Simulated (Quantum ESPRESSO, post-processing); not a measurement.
# Al2O3(0001), one Al layer on each face: a series in the number of units, part 5 of 13

Aim: how the results for Al2O3(0001), one Al layer on each face change with the number of units.

Quantum ESPRESSO 7.5; plane-wave DFT, PBE, GBRV ultrasoft pseudopotentials.

So far. Step 2 (Variable-cell relaxation of the reference):  The last row is no step: it is a fresh SCF in the final cell with a new plane-wave basis, -2 meV from the row before. Step 4 (Relaxation with pw.x, 2 units): The relaxation lowers the energy by 457 meV an atom.

**8. Potential by pp.x, 2 units**

Contents of m0.f1.pot.in:

```
&inputpp
  prefix = 'm0.f1'
  outdir = './out'
  filplot = 'm0.f1.pot.dat'
  plot_num = 11
/
```

On the command line:

```bash
$ OMP_NUM_THREADS=1 mpirun -n 8 pp.x -in m0.f1.pot.in > m0.f1.pot.out
```

What it wrote:

```text
[banner, memory and clock lines left out]
Program POST-PROC v.7.5 starts
[citation notice left out]

[...]
./out/m0.f1.save/

[...]
negative rho (up, down):  9.529E-04 0.000E+00

     Adding external electric field

     Computed dipole along edir(3) :
        Dipole                0.0824 Ry au,          0.2094 Debye
        Dipole field          0.0004 Ry au,

        E field amplitude [Ha a.u.]:  1.9447E-03
        Potential amp.        0.1128 Ry
        Total length         36.1233 bohr

     Calling punch_plot, plot_num =  11

     Adding external electric field

     Computed dipole along edir(3) :
        Dipole                0.0824 Ry au,          0.2094 Debye
        Dipole field          0.0004 Ry au,

        E field amplitude [Ha a.u.]:  1.9447E-03
        Potential amp.        0.1128 Ry
        Total length         36.1233 bohr

     Writing data to file  m0.f1.pot.dat
     Message from routine chdens:
     namelist plot not found or invalid, exiting
```

Elapsed: 1.2 s, on 8 MPI ranks of Arm Neoverse N1, shared host; peak memory 0.12 GiB; 8.6 s of CPU time.

Read from the output:

| Quantity | Value |
| --- | --- |
| slope of the potential above | 0.1000 eV/Å |
| upper vacuum line continued to the top atoms, over the valence top | 5.514 eV |
| slope of the potential below | 0.09999 eV/Å |
| lower vacuum line continued to the bottom atoms, over the valence top | 5.628 eV |

Electrostatic potential energy of an electron, with the sawtooth; zero at the highest filled level of the SCF mesh. The potential energy, planar mean by z:

| z (Å) | potential energy, planar mean (eV) |
| --- | --- |
| 0.0 | 5.17 |
| 0.5 | 4.82 |
| 1.0 | 4.87 |
| 1.5 | 4.92 |
| 2.0 | 4.97 |
| 2.5 | 5.02 |
| 3.0 | 5.07 |
| 3.5 | 5.12 |
| 4.0 | 5.17 |
| 4.5 | 5.22 |
| 5.0 | 5.27 |
| 5.5 | 5.32 |
| 6.0 | 5.36 |
| 6.5 | 5.39 |
| 7.0 | 5.32 |
| 7.5 | 4.88 |
| 8.0 | 2.69 |
| 8.5 | -5.17 |
| 9.0 | -10.4 |
| 9.5 | -4.80 |
| 10.0 | -7.01 |
| 10.5 | -4.69 |
| 11.0 | -11.1 |
| 11.5 | -2.95 |
| 12.0 | 3.42 |
| 12.5 | 5.17 |
| 13.0 | 5.57 |
| 13.5 | 5.71 |
| 14.0 | 5.77 |
| 14.5 | 5.83 |
| 15.0 | 5.88 |
| 15.5 | 5.93 |
| 16.0 | 5.98 |
| 16.5 | 6.03 |
| 17.0 | 6.08 |
| 17.5 | 6.13 |
| 18.0 | 6.18 |
| 18.5 | 6.23 |
| 19.0 | 6.28 |
| 19.5 | 5.96 |

The slope in the vacuum is 0.100 eV/Å for an applied 0.10 V/Å, as it should be.

**9. Response between 0 and 0.1 V/A, ions held, 2 units**

The polarisability follows from the two dipoles.

This step gave:

- change of slope in the vacuum: 0.10000 eV/Å
- polarisability a cell: 6.278 Å³
- sheet polarisability 4πα/A: 3.929 Å

Table of change of the potential energy, second field less first by z:

| z (Å) | change of the potential energy, second field less first (eV) |
| --- | --- |
| 0.0 | -0.399 |
| 0.5 | -0.748 |
| 1.0 | -0.698 |
| 1.5 | -0.648 |
| 2.0 | -0.598 |
| 2.5 | -0.548 |
| 3.0 | -0.498 |
| 3.5 | -0.448 |
| 4.0 | -0.398 |
| 4.5 | -0.348 |
| 5.0 | -0.299 |
| 5.5 | -0.249 |
| 6.0 | -0.199 |
| 6.5 | -0.151 |
| 7.0 | -0.105 |
| 7.5 | -0.0667 |
| 8.0 | -0.0412 |
| 8.5 | -0.0298 |
| 9.0 | -0.0217 |
| 9.5 | -0.0143 |
| 10.0 | 0.00160 |
| 10.5 | 0.0161 |
| 11.0 | 0.0228 |
| 11.5 | 0.0311 |
| 12.0 | 0.0447 |
| 12.5 | 0.0733 |
| 13.0 | 0.114 |
| 13.5 | 0.160 |
| 14.0 | 0.209 |
| 14.5 | 0.259 |
| 15.0 | 0.309 |
| 15.5 | 0.359 |
| 16.0 | 0.409 |
| 16.5 | 0.459 |
| 17.0 | 0.509 |
| 17.5 | 0.559 |
| 18.0 | 0.609 |
| 18.5 | 0.659 |
| 19.0 | 0.709 |
| 19.5 | 0.387 |

**10. Relaxation with pw.x, 2 units: field 0.1 V/Å**

Now the ions may follow the field.

Contents of m0.r1.in:

```
&control
  prefix = 'm0.r1'
  outdir = './out'
  pseudo_dir = './pseudo'
  nstep = 90
  forc_conv_thr = 6e-05
  calculation = 'relax'
  tefield = .true.
  dipfield = .true.
  etot_conv_thr = 1e-07
/
&system
  ibrav = 0
  nat = 10
  ntyp = 2
  ecutwfc = 40
  ecutrho = 200
  occupations = 'fixed'
  edir = 3
  emaxpos = 0.97
  eopreg = 0.04
  eamp = 0.00194469
/
&electrons
  conv_thr = 1e-10
  mixing_beta = 0.4
  electron_maxstep = 120
/
&ions
/
ATOMIC_SPECIES
  Al  26.9815  al_pbe_v1.uspp.F.UPF
  O   15.9990  o_pbe_v1.2.uspp.F.UPF
CELL_PARAMETERS angstrom
  4.81477010500000 0.00000000000000 0.00000000000000
  -2.40738505250000 4.16971322504447 0.00000000000000
  0.00000000000000 0.00000000000000 19.91212100075239
ATOMIC_POSITIONS crystal
  Al  0.333333333300 0.666666666700 0.430008481000
  O   0.333334447600 0.316247847700 0.445458084500
  O   0.683752152300 0.017086599700 0.445458084500
  O   0.982913400300 0.666665552400 0.445458084500
  Al  0.000000000000 0.000000000000 0.499998372200
  Al  0.666666666700 0.333333333300 0.500001627800
  O   0.333332219100 0.017085485600 0.554541915500
  O   -0.017085485600 0.316246733600 0.554541915500
  O   0.683753266400 0.666667780900 0.554541915500
  Al  0.333333333300 0.666666666700 0.569991519000
K_POINTS automatic
  6 6 1 0 0 0
```

On the command line:

```bash
$ OMP_NUM_THREADS=1 mpirun -n 8 pw.x -nk 2 -in m0.r1.in > m0.r1.out
```

What it wrote:

```text
[banner, memory and clock lines left out]
Program PWSCF v.7.5 starts
[citation notice left out]

[...]
bravais-lattice index     =            0
     lattice parameter (alat)  =       9.0986  a.u.
     unit-cell volume          =    2697.7138 (a.u.)^3
     number of atoms/cell      =           10
     number of atomic types    =            2
     number of electrons       =        48.00
     number of Kohn-Sham states=           24
     kinetic-energy cutoff     =      40.0000  Ry
     charge density cutoff     =     200.0000  Ry
     scf convergence threshold =      1.0E-10
     mixing beta               =       0.4000
     number of iterations used =            8  plain     mixing
     energy convergence thresh.=      1.0E-07
     force convergence thresh. =      6.0E-05
     Exchange-correlation= SLA  PW   PBE  PBE
                           (   1   4   3   4   0   0   0)
     nstep                     =           90

[...]
PseudoPot. # 1 for Al read from file:
     ./pseudo/al_pbe_v1.uspp.F.UPF
     Pseudo is Ultrasoft + core correction, Zval =  3.0
     Generated by new atomic code, or converted to UPF format
     Using radial grid of  893 points,  3 beta functions with:
                l(1) =   0
                l(2) =   1
                l(3) =   2
     Q(r) pseudized with  8 coefficients,  rinner =    0.900   0.900   0.900
                                                       0.900   0.900

     PseudoPot. # 2 for O  read from file:
     ./pseudo/o_pbe_v1.2.uspp.F.UPF
     Pseudo is Ultrasoft + core correction, Zval =  6.0
     Generated by new atomic code, or converted to UPF format
     Using radial grid of  737 points,  5 beta functions with:
                l(1) =   0
                l(2) =   0
                l(3) =   1
                l(4) =   1
                l(5) =   2
     Q(r) pseudized with  8 coefficients,  rinner =    0.900   0.900   0.900
                                                       0.900   0.900

     atomic species   valence    mass     pseudopotential
     Al                3.00    26.98150     Al( 1.00)
     O                 6.00    15.99900     O ( 1.00)

     No symmetry found

[...]
number of k points=    20
[...]
Dense  grid:   129007 G-vectors     FFT dimensions: (  45,  45, 180)

     Smooth grid:    92143 G-vectors     FFT dimensions: (  40,  40, 160)

     Initial potential from superposition of free atoms

     starting charge      47.9901, renormalised to      48.0000

     negative rho (up, down):  4.065E-04 0.000E+00

     Adding external electric field

     Computed dipole along edir(3) :
        Dipole                0.0000 Ry au,          0.0000 Debye
        Dipole field          0.0000 Ry au,

        E field amplitude [Ha a.u.]:  1.9447E-03
        Potential amp.        0.1405 Ry
        Total length         36.1233 bohr

     Starting wfcs are   40 randomized atomic wfcs

     per-process dynamical memory:    40.8 Mb

     Self-consistent Calculation

     iteration #  1     ecut=    40.00 Ry     beta= 0.40
     Davidson diagonalization with overlap
     ethr =  1.00E-02,  avg # of iterations =  2.0

     negative rho (up, down):  4.758E-04 0.000E+00

     Adding external electric field

     Computed dipole along edir(3) :
        Dipole                0.0515 Ry au,          0.1309 Debye
        Dipole field          0.0002 Ry au,

        E field amplitude [Ha a.u.]:  1.9447E-03
        Potential amp.        0.1232 Ry
        Total length         36.1233 bohr

     total energy              =    -220.98016921 Ry
     estimated scf accuracy    <       3.01439073 Ry

     iteration #  2     ecut=    40.00 Ry     beta= 0.40
[...]
negative rho (up, down):  5.878E-04 0.000E+00

[...]
Dipole                0.0737 Ry au,          0.1873 Debye
[...]
E field amplitude [Ha a.u.]:  1.9447E-03
[...]
total energy              =    -221.63013437 Ry
     estimated scf accuracy    <       0.12319067 Ry

     iteration #  3     ecut=    40.00 Ry     beta= 0.40
[...]
negative rho (up, down):  7.783E-04 0.000E+00

[...]
Dipole                0.0773 Ry au,          0.1965 Debye
[...]
E field amplitude [Ha a.u.]:  1.9447E-03
[...]
total energy              =    -221.62838522 Ry
     estimated scf accuracy    <       0.04632473 Ry

     iteration #  4     ecut=    40.00 Ry     beta= 0.40
[...]
negative rho (up, down):  9.608E-04 0.000E+00

[...]
Dipole                0.0823 Ry au,          0.2092 Debye
[...]
E field amplitude [Ha a.u.]:  1.9447E-03
[...]
total energy              =    -221.63541163 Ry
     estimated scf accuracy    <       0.01011637 Ry

     iteration #  5     ecut=    40.00 Ry     beta= 0.40
[...]
negative rho (up, down):  9.531E-04 0.000E+00

[...]
Dipole                0.0816 Ry au,          0.2073 Debye
[...]
E field amplitude [Ha a.u.]:  1.9447E-03
[...]
total energy              =    -221.63583073 Ry
     estimated scf accuracy    <       0.00081411 Ry

     iteration #  6     ecut=    40.00 Ry     beta= 0.40
[...]
negative rho (up, down):  9.410E-04 0.000E+00

[...]
Dipole                0.0822 Ry au,          0.2089 Debye
[...]
E field amplitude [Ha a.u.]:  1.9447E-03
[...]
total energy              =    -221.63607129 Ry
     estimated scf accuracy    <       0.00287102 Ry

[...]
iteration # 12     ecut=    40.00 Ry     beta= 0.40
[...]
negative rho (up, down):  9.517E-04 0.000E+00

[...]
Dipole                0.0825 Ry au,          0.2096 Debye
[...]
E field amplitude [Ha a.u.]:  1.9447E-03
[...]
E field amplitude [Ha a.u.]:  1.9447E-03
[...]
total energy              =    -221.63626977 Ry
     estimated scf accuracy    <          3.2E-10 Ry

     iteration # 15     ecut=    40.00 Ry     beta= 0.40
[...]
negative rho (up, down):  9.529E-04 0.000E+00

[...]
Dipole                0.0824 Ry au,          0.2096 Debye
[...]
E field amplitude [Ha a.u.]:  1.9447E-03
[...]
End of self-consistent calculation

          k = 0.0000 0.0000 0.0000 ( 11409 PWs)   bands (ev):

   -21.1572 -19.7312 -19.0832 -19.0832 -18.9455 -18.9455  -8.2801  -7.4343
    -7.4343  -7.2282  -6.5191  -6.4902  -6.4902  -6.2679  -5.5993  -4.3784
    -4.3784  -3.8318  -3.8107  -3.8107  -3.0626  -3.0626  -2.7956  -2.7956

          k = 0.0000 0.1925 0.0000 ( 11506 PWs)   bands (ev):

   -21.0405 -19.6568 -19.2743 -19.1981 -18.9325 -18.9119  -8.2878  -7.8540
    -7.6440  -6.7955  -6.7424  -6.5191  -5.8746  -5.7867  -5.0689  -4.6451
    -4.5140  -4.2981  -3.8081  -3.4538  -3.3758  -3.2068  -3.0041  -2.7995

[...]
highest occupied level (ev):    -2.7956

!    total energy              =    -221.63626977 Ry
     estimated scf accuracy    <          3.4E-11 Ry

     The total energy is the sum of the following terms:
     one-electron contribution =   -1675.87872216 Ry
     hartree contribution      =     855.30482725 Ry
     xc contribution           =     -62.15383802 Ry
     ewald contribution        =     661.09175217 Ry
     electric field correction =      -0.00028901 Ry

     convergence has been achieved in  15 iterations

     negative rho (up, down):  9.529E-04 0.000E+00

     Forces acting on atoms (cartesian axes, Ry/au):

     atom    1 type  1   force =     0.00000000   -0.00000000    0.00275843
     atom    2 type  2   force =    -0.00008711    0.00015220   -0.00179835
     atom    3 type  2   force =    -0.00008825   -0.00015154   -0.00179835
     atom    4 type  2   force =     0.00017536   -0.00000066   -0.00179835
     atom    5 type  1   force =     0.00000000   -0.00000000    0.00263040
     atom    6 type  1   force =    -0.00000000    0.00000000    0.00260910
     atom    7 type  2   force =    -0.00007502    0.00012861   -0.00179915
     atom    8 type  2   force =    -0.00007387   -0.00012927   -0.00179915
     atom    9 type  2   force =     0.00014888    0.00000066   -0.00179915
     atom   10 type  1   force =    -0.00000000    0.00000000    0.00279458

     Total force =     0.006980     Total SCF correction =     0.000018

     BFGS Geometry Optimization
     Energy error            =      4.9E-05 Ry
     Gradient error          =      2.8E-03 Ry/Bohr

     number of scf cycles    =   1
     number of bfgs steps    =   0

     energy             new  =    -221.6362697690 Ry

     new trust radius        =       0.0027945769 bohr
     new conv_thr            =            1.0E-10 Ry

ATOMIC_POSITIONS (crystal)
Al               0.3333333335        0.6666666666        0.4300817880
O                0.3333345316        0.3162671632        0.4454102922
O                0.6837328367        0.0170673680        0.4454102922
O                0.9829326318        0.6666654683        0.4454102923
Al               0.0000000000       -0.0000000000        0.5000682767
Al               0.6666666667        0.3333333334        0.5000709663
O                0.3333321351        0.0171018071        0.5544941019
O               -0.0171018070        0.3162303284        0.5544941019
O                0.6837696718        0.6666678649        0.5544941019
Al               0.3333333333        0.6666666668        0.5700657866

[...]
NEW-OLD atomic charge density approx. for the potential

     negative rho (up, down):  9.524E-04 0.000E+00

     Adding external electric field

     Computed dipole along edir(3) :
        Dipole                0.0825 Ry au,          0.2096 Debye
        Dipole field          0.0004 Ry au,

        E field amplitude [Ha a.u.]:  1.9447E-03
        Potential amp.        0.1127 Ry
        Total length         36.1233 bohr

     per-process dynamical memory:    73.1 Mb

[...]
!    total energy              =    -221.63629974 Ry
[...]
Total force =     0.002879     Total SCF correction =     0.000018
[...]
number of bfgs steps    =   1
[...]
energy             new  =    -221.6362997371 Ry
[...]
new trust radius        =       0.0026563428 bohr
[...]
!    total energy              =    -221.63631025 Ry
[...]
Total force =     0.002608     Total SCF correction =     0.000013
[...]
number of bfgs steps    =   2
[...]
energy             new  =    -221.6363102515 Ry
[...]
new trust radius        =       0.0029219771 bohr
[...]
!    total energy              =    -221.63631964 Ry
[...]
Total force =     0.002389     Total SCF correction =     0.000001
[...]
number of bfgs steps    =   3
[...]
energy             new  =    -221.6363196436 Ry
[...]
new trust radius        =       0.0043829657 bohr
[...]
!    total energy              =    -221.63632973 Ry
[...]
Total force =     0.001714     Total SCF correction =     0.000005
[...]
number of bfgs steps    =   4
[...]
energy             new  =    -221.6363297293 Ry
[...]
new trust radius        =       0.0043309471 bohr
[...]
!    total energy              =    -221.63633406 Ry
[...]
Total force =     0.000653     Total SCF correction =     0.000008
[...]
number of bfgs steps    =   5
[...]
energy             new  =    -221.6363340568 Ry
[...]
new trust radius        =       0.0003994059 bohr
[...]
!    total energy              =    -221.63633432 Ry
[...]
Total force =     0.000264     Total SCF correction =     0.000006
[...]
number of bfgs steps    =   6
[...]
energy             new  =    -221.6363343204 Ry
[...]
new trust radius        =       0.0001641280 bohr
[...]
Self-consistent Calculation

     iteration #  1     ecut=    40.00 Ry     beta= 0.40
     Davidson diagonalization with overlap
     ethr =  1.00E-06,  avg # of iterations =  1.0

     Threshold (ethr) on eigenvalues was too large:
     Diagonalizing with lowered threshold

     Davidson diagonalization with overlap
     ethr =  8.21E-11,  avg # of iterations =  4.0

     negative rho (up, down):  9.529E-04 0.000E+00

     Adding external electric field

     Computed dipole along edir(3) :
        Dipole                0.1155 Ry au,          0.2936 Debye
        Dipole field          0.0005 Ry au,

        E field amplitude [Ha a.u.]:  1.9447E-03
        Potential amp.        0.1016 Ry
        Total length         36.1233 bohr

     total energy              =    -221.63633436 Ry
     estimated scf accuracy    <       0.00000008 Ry

[...]
iteration #  5     ecut=    40.00 Ry     beta= 0.40
[...]
negative rho (up, down):  9.528E-04 0.000E+00

[...]
Dipole                0.1157 Ry au,          0.2940 Debye
[...]
E field amplitude [Ha a.u.]:  1.9447E-03
[...]
```

It took 4.2 min on 8 MPI ranks; peak memory 0.8 GiB.

Step by step:

| step | energy less that of the first step (eV) | largest force (eV/Å) |
| --- | --- | --- |
| 1 | 0.0000 | 0.0719 |
| 2 | -0.0004 | 0.0417 |
| 3 | -0.0006 | 0.0295 |
| 4 | -0.0007 | 0.0338 |
| 5 | -0.0008 | 0.0273 |
| 6 | -0.0009 | 0.0097 |
| 7 | -0.0009 | 0.0034 |
| 8 | -0.0009 | 0.0005 |

Final coordinates:

```xyz
10
Lattice="4.8148 0.0000 0.0000 -2.4074 4.1697 0.0000 0.0000 0.0000 19.9121" Properties=species:S:1:pos:R:3
Al    0.0000    2.7798    8.5715
O     0.8445    1.3171    8.8675
O     3.2519    0.0728    8.8675
O     3.1258    2.7798    8.8675
Al    0.0000    0.0000    9.9546
Al    2.4074    1.3899    9.9546
O     1.5647    0.0696   11.0396
O    -0.8427    1.3203   11.0396
O     1.6853    2.7798   11.0396
Al    0.0000    2.7798   11.3588
```

Numbers from this step:

- free energy: -3015.5160 eV
- dipole along the normal: 0.06121 e·Å
- valence top, on the run's zero: -2.798 eV

(Continued in part 6 of 13.)

[Logs are printed without paths, hosts, clocks, repeated set-up lines and the standing remarks that a program may print on its own settings, such as how far it seeks lower states.]

[Hosts, paths, dates, database ids (printed as entryN), source tags and the programs' standing remarks are cut or masked in the printed files.]

[Maps of the electrostatic potential energy from the unnamed code leave out the sawtooth potential of an applied field or a dipole correction, so their vacuum need not be flat; planar profiles and work functions include it.]
